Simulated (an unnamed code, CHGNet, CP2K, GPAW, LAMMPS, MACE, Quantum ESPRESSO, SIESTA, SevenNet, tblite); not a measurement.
# Running free surface of ionic liquid triethylsulfonium Cl- with Li salt at 450 K (71 atoms) with SIESTA, part 2 of 2

Aim: run free surface of ionic liquid triethylsulfonium Cl- with Li salt at 450 K (71 atoms) in SIESTA and see how near its forces come to a plane-wave reference.

Program: SIESTA 5.4.2; the method stands at each step. Banners, paths, timers and routine set-up lines are dropped from the logs unmarked, and long logs keep their key lines alone; longer cuts are marked. The potentials were converted by us to PSML.

So far. Step 3 (PBE, SZ, shift 0.01 Ry, mesh 300 Ry): Against the first run (31 %), the force difference from the reference is 194 % (64 SCF steps against 23), with 147 basis functions against 556: the smaller basis costs accuracy. Step 4 (PBE, TZP, shift 0.01 Ry, mesh 300 Ry): Against the first run (31 %), the force difference from the reference is 32 %, with 702 basis functions against 556: size alone doesn't set the difference here.

## 5. revPBE, PBE potentials, DZP, shift 0.01 Ry, mesh 300 Ry

Method: Kohn-Sham DFT, revPBE, PseudoDojo 0.4.1 norm-conserving pseudopotentials (converted to PSML), numerical atomic orbitals (DZP), diagonalisation.

Input file input.fdf:

```
SystemLabel cell
NumberOfAtoms 71
NumberOfSpecies 5
%block ChemicalSpeciesLabel
  1 6 C
  2 16 S
  3 1 H
  4 17 Cl
  5 3 Li
%endblock ChemicalSpeciesLabel
LatticeConstant 1.0 Ang
%block LatticeVectors
  8.91343 0.00000 0.00000
  0.00000 8.91343 0.00000
  0.00000 0.00000 21.57117
%endblock LatticeVectors
PAO.BasisSize DZP
PAO.EnergyShift 0.01 Ry
PAO.Polarization.NonPerturbative T
XC.Functional GGA
XC.Authors revPBE
MeshCutoff 300 Ry
%block kgrid_Monkhorst_Pack
  1 0 0 0.0
  0 1 0 0.0
  0 0 1 0.0
%endblock kgrid_Monkhorst_Pack
SolutionMethod diagon
OccupationFunction FD
ElectronicTemperature 580 K
SCF.Mixer.Method Pulay
SCF.Mixer.Weight 0.15
SCF.Mixer.History 8
SCF.Mix Hamiltonian
MaxSCFIterations 300
SCF.DM.Tolerance 1e-04
SCF.H.Tolerance 1.0e-3 eV
WriteForces T
Write.HirshfeldPop T
Write.VoronoiPop T
Write.DM F
Write.H F
XML.Write F
AtomicCoordinatesFormat Fractional
%block AtomicCoordinatesAndAtomicSpecies
[... 71 atom lines left out: the same atoms as in the first run ...]
%endblock AtomicCoordinatesAndAtomicSpecies
```

Started as:

```bash
$ OMP_NUM_THREADS=1 siesta < input.fdf > output.txt
```

What it wrote:

```text
Version         : 5.4.2
reinit: System Name:
reinit: System Label: cell
initatom: Reading input for the pseudopotentials and atomic orbitals ----------
Species number:   1 Atomic number:    6 Label: C
Species number:   2 Atomic number:   16 Label: S
Species number:   3 Atomic number:    1 Label: H
Species number:   4 Atomic number:   17 Label: Cl
Species number:   5 Atomic number:    3 Label: Li
Ground state valence configuration (from tables):   2s02  2p02  3d00  4f00
Ground state valence configuration (from tables):   3s02  3p04  3d00  4f00
Ground state valence configuration (from tables):   1s01  2p00  3d00  4f00
Ground state valence configuration (from tables):   3s02  3p05  3d00  4f00
Ground state valence configuration (from tables):   2s01  2p00  3d00  4f00
[... lines left out ...]
stepf: Fermi-Dirac step function
        iscf     Eharris(eV)        E_KS(eV)     FreeEng(eV)     dDmax    Ef(eV) dHmax(eV)
[... lines left out ...]
SCF Convergence by DM+H criterion
[... lines left out ...]
SCF cycle converged after 24 iterations
[... lines left out ...]
   Max    4.253336
[... lines left out ...]
   Max    4.253336    constrained
Stress tensor Voigt[x,y,z,yz,xz,xy] (kbar):      -23.73      -13.99      -17.49       -0.99        5.27        6.20
[... lines left out ...]
siesta: FreeEng =     -6548.846388
[... lines left out ...]
siesta:         Total =   -6548.809145
siesta:         Fermi =      -2.695079
siesta: Stress tensor (static) (eV/Ang**3):
siesta:    -0.014809    0.003869    0.003290
siesta:     0.003869   -0.008729   -0.000616
siesta:     0.003290   -0.000616   -0.010918
siesta: Cell volume =       1713.812941 Ang**3
siesta: Pressure (static):
siesta:                Solid            Molecule  Units
siesta:           0.00012509          0.00007676  Ry/Bohr**3
siesta:           0.01148509          0.00704745  eV/Ang**3
siesta:          18.40114772         11.29126115  kBar
    Orbital volume contribution        =          21.903406 eV
    (Free)E + p_basis*V_orbitals       =       -6526.942982 eV
    (Free)Eharris+ p_basis*V_orbitals  =       -6526.942937 eV
Hirshfeld Atomic Populations:
Atom #   charge [q] valence [e]  Species
     1    -0.078997    4.078997  C
     2    -0.001804    4.001804  C
     3     0.401786    5.598214  S
     4    -0.017155    4.017155  C
[...]
8     0.031968    0.968032  H
     9     0.028300    0.971700  H
    10     0.012220    0.987780  H
[...]
25     0.411019    5.588981  S
[...]
47     0.361443    5.638557  S
[...]
67    -0.477875    7.477875  Cl
    68    -0.771510    7.771510  Cl
    69    -0.452025    7.452025  Cl
[...]
71     0.029216    2.970784  Li
--------------------
 Total     0.000002
Voronoi Atomic Populations:
Atom #   charge [q] valence [e]  Species
[...]
3     0.341317    5.658683  S
[...]
25     0.348417    5.651583  S
[...]
47     0.307766    5.692234  S
[...]
50    -0.013119    4.013119  C
    51    -0.020173    4.020173  C
[...]
65     0.010799    0.989201  H
    66     0.019188    0.980812  H
[...]
69    -0.432900    7.432900  Cl
    70    -0.477596    7.477596  Cl
    71    -0.026537    3.026537  Li
--------------------
 Total     0.000002
```

Numbers from this run, and their distance from the reference:

```yaml
r_m_s_force_component: 1.171 eV/Å
r_m_s_difference_of_force_components: 292.8 meV/Å
longest_difference_of_force_vectors: 1074 meV/Å
force_difference_over_r_m_s_force: 28.53 %
slope_of_forces_against_the_reference_s: 1.11
correlation_of_force_components: 0.973
```

Against the first run (31 %), the force difference from the reference is 29 %; the model has changed, so this is no error of the program alone.

## 6. PBE, DZP, shift 0.01 Ry, mesh 200 Ry

Method: Kohn-Sham DFT, PBE, PseudoDojo 0.4.1 norm-conserving pseudopotentials (converted to PSML), numerical atomic orbitals (DZP), diagonalisation.

Edit input.fdf of step 5 so:

```diff
@@ -20,4 +20,4 @@
 XC.Functional GGA
-XC.Authors revPBE
-MeshCutoff 300 Ry
+XC.Authors PBE
+MeshCutoff 200 Ry
 %block kgrid_Monkhorst_Pack
```

What it wrote:

```text
Version         : 5.4.2
reinit: System Name:
reinit: System Label: cell
initatom: Reading input for the pseudopotentials and atomic orbitals ----------
Species number:   1 Atomic number:    6 Label: C
Species number:   2 Atomic number:   16 Label: S
Species number:   3 Atomic number:    1 Label: H
Species number:   4 Atomic number:   17 Label: Cl
[... lines left out ...]
SCF Convergence by DM+H criterion
[... lines left out ...]
SCF cycle converged after 24 iterations
[... lines left out ...]
   Max    4.319787
[... lines left out ...]
   Max    4.319787    constrained
Stress tensor Voigt[x,y,z,yz,xz,xy] (kbar):      -21.71      -12.23      -15.74       -0.85        5.18        6.36
[... lines left out ...]
siesta: FreeEng =     -6539.169539
[... lines left out ...]
siesta:         Fermi =      -2.810112
[... lines left out ...]
siesta:          16.56342983          8.15722339  kBar
[... lines left out ...]
    10     0.011696    0.988304  H
[...]
25     0.411749    5.588251  S
[...]
47     0.363013    5.636987  S
[...]
67    -0.466115    7.466115  Cl
    68    -0.762768    7.762768  Cl
    69    -0.439054    7.439054  Cl
[...]
71     0.019674    2.980326  Li
--------------------
 Total     0.000001
Voronoi Atomic Populations:
Atom #   charge [q] valence [e]  Species
[...]
3     0.341554    5.658446  S
[...]
25     0.349514    5.650486  S
[...]
47     0.308825    5.691175  S
[...]
50    -0.016688    4.016688  C
    51    -0.026737    4.026737  C
[...]
65     0.013204    0.986796  H
    66     0.021588    0.978412  H
[...]
69    -0.419000    7.419000  Cl
    70    -0.462411    7.462411  Cl
    71    -0.036662    3.036662  Li
--------------------
 Total     0.000002
```

Against the reference:

```yaml
r_m_s_force_component: 1.18 eV/Å
r_m_s_difference_of_force_components: 322.9 meV/Å
longest_difference_of_force_vectors: 1010 meV/Å
force_difference_over_r_m_s_force: 31.46 %
slope_of_forces_against_the_reference_s: 1.112
correlation_of_force_components: 0.9667
energy_less_the_same_level_run_s: -0.0521 meV/atom
r_m_s_force_difference_from_the_same_level_run: 0.759 meV/Å
```

This run lies far from the reference in forces at the same functional.

Against the first run (31 %), the force difference from the reference is 31 %: the change moves forces by 0.76 meV/Å r.m.s., so most of the difference comes from elsewhere.

## 7. Side by side

Differences are against the plane-wave reference, forces as r.m.s. over components; share is that over the reference's r.m.s. force, slope the least-squares factor from reference forces to these. Total energies of different programs have different zeros and aren't compared.

```tsv
run	Δ force, r.m.s. (meV/Å)	share (%)	slope
reference	-	-	-
SIESTA PBE, DZP, shift 0.01 Ry, mesh 300 Ry	323	31.5	1.112
SIESTA PBE, SZ, shift 0.01 Ry, mesh 300 Ry (coarse)	1993	194	1.361
SIESTA PBE, TZP, shift 0.01 Ry, mesh 300 Ry	332	32.4	1.108
SIESTA revPBE, PBE potentials, DZP, shift 0.01 Ry, mesh 300 Ry	293	28.5	1.110
SIESTA PBE, DZP, shift 0.01 Ry, mesh 200 Ry	323	31.5	1.112
```

Rows marked coarse were listed beforehand as settings not expected to be converged; some can still land near the reference.

Mean charges by element (e), by run and scheme:

```tsv
run	scheme	C	S	H	Cl	Li
SIESTA PBE, DZP, shift 0.01 Ry, mesh 300 Ry	Hirshfeld	-0.04	+0.39	+0.04	-0.54	+0.02
SIESTA PBE, TZP, shift 0.01 Ry, mesh 300 Ry	Hirshfeld	-0.04	+0.39	+0.04	-0.54	+0.02
SIESTA revPBE, PBE potentials, DZP, shift 0.01 Ry, mesh 300 Ry	Hirshfeld	-0.04	+0.39	+0.04	-0.55	+0.03
SIESTA PBE, DZP, shift 0.01 Ry, mesh 200 Ry	Hirshfeld	-0.04	+0.39	+0.04	-0.54	+0.02
```

Within one program, basis, potentials and functional, energies share a zero. Each run against its twin at the usual cutoff or grid and solver:

```tsv
run	twin	Δ energy (meV/atom)	Δ force, r.m.s. (meV/Å)
SIESTA PBE, DZP, shift 0.01 Ry, mesh 200 Ry	DZP, shift 0.01 Ry, mesh 300 Ry	-0.0521	0.759
```

Further runs of this program without a result: SIESTA PBE, SZ, shift 0.02 Ry, mesh 300 Ry (cut off at its time limit).

## 8. Results

```yaml
nearest_in_forces: SIESTA revPBE, PBE potentials, DZP, shift 0.01 Ry, mesh 300 Ry, 29 %
```

The PBE runs in local orbitals, coarse settings apart, differ by 31 % (SIESTA PBE, DZP, shift 0.01 Ry, mesh 200 Ry) to 32 % (SIESTA PBE, TZP, shift 0.01 Ry, mesh 300 Ry); basis, grid and potentials can all enter. Rows with another functional or a dispersion term differ by 29 % (SIESTA revPBE, PBE potentials, DZP, shift 0.01 Ry, mesh 300 Ry), which mixes the change of model with differences of basis and potentials, some of them made for another functional. Runs with settings chosen to be coarse differ by 194 % (SIESTA PBE, SZ, shift 0.01 Ry, mesh 300 Ry), their programs' other errors included. Of the electronic-structure runs, SIESTA revPBE, PBE potentials, DZP, shift 0.01 Ry, mesh 300 Ry comes nearest, at 29 %. SIESTA PBE, DZP, shift 0.01 Ry, mesh 300 Ry stiffens the forces by a factor of 1.11 while following their directions (correlation 0.967). The mean charges agree among these rows within 0.02 e. With short bonds to hydrogen, sets of potentials differ among themselves by several per cent in forces even at converged cutoffs, so the reference isn't exact here either. The network of contacts between molecules at the start is that of the classical potential that made the cell, and needn't be the one that DFT or experiment would give. The reference's PBE has no dispersion term, which matters for the binding between molecules or layers. The electronic-structure runs sample only Γ, in a cell whose shortest periodic width is 9 Å.

[Also dropped from logs without a mark: logging warnings of Python, and SIESTA's first energy breakdown and zero terms.]

[Logs are printed without paths, hosts, clocks, repeated set-up lines and the standing remarks that a program may print on its own settings, such as how far it seeks lower states.]

[Hosts, paths, dates, database ids (printed as entryN), source tags and the programs' standing remarks are cut or masked in the printed files.]

[This study's Quantum ESPRESSO runs used version 7.5.]
